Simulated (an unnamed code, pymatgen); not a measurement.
# Powder pattern of CdPbCl6

Space group R-3 (no. 148), a = 6.3677 Å, c = 17.5242 Å.

| site | atom | x | y | z |
| --- | --- | --- | --- | --- |
| 3a | Pb | 0 | 0 | 0 |
| 3b | Cd | 1/3 | 2/3 | 1/6 |
| 18f | Cl | 0.9918 | 0.6650 | 0.0833 |

A made-up structure: cell and coordinates come from a PBEsol relaxation of a made-up starting structure.

Predict the lines for X-rays of λ = 0.1173 Å, 0° to 4° (lines of intensity 2 or more), with no thermal factor.

```
2θ (°)   d (Å)      I  hkl
 1.151  5.8414    4.0  003
 1.278  5.2603   10.7  101
 1.440  4.6672  100.0  012
 1.959  3.4303   52.0  104
 2.111  3.1838   18.0  110
 2.272  2.9580    2.5  015
 2.404  2.7956   26.3  113
 2.556  2.6301   28.0  202
 2.880  2.3336   18.8  024
 3.123  2.1523   55.6  116
 3.248  2.0697    2.4  211
 3.302  2.0358   14.1  018
 3.315  2.0277   27.6  122
 3.571  1.8822   22.1  214
 3.657  1.8382   27.2  300
 3.919  1.7151    8.3  208
```

The strongest lines are 012 at 1.44°, 116 at 3.12° and 104 at 1.96°. Calculated with pymatgen: kinematic powder X-ray diffraction, neutral independent atoms without anomalous dispersion, Lorentz-polarisation factor of an unpolarised beam without monochromator. In this Laue class inequivalent planes fall at the same angle; a line is named by one strong member, which may differ between radiations.

Measured cost of the runs behind these results (CdPbCl6), all on 4 threads of Intel Xeon at 2.60GHz (Ice Lake), shared host:

| program | run | level | atoms | k-mesh | cutoff | wall time |
| --- | --- | --- | --- | --- | --- | --- |
| pymatgen | X-ray powder pattern | – | – | – | – | 1.7 s |
| unnamed code | cell relaxation | PBEsol | 8 | 5×5×5 | 420 eV | 15 s |

[Logs are printed without paths, hosts, clocks, repeated set-up lines and the standing remarks that a program may print on its own settings, such as how far it seeks lower states.]

[A formula made up here can match a known compound.]
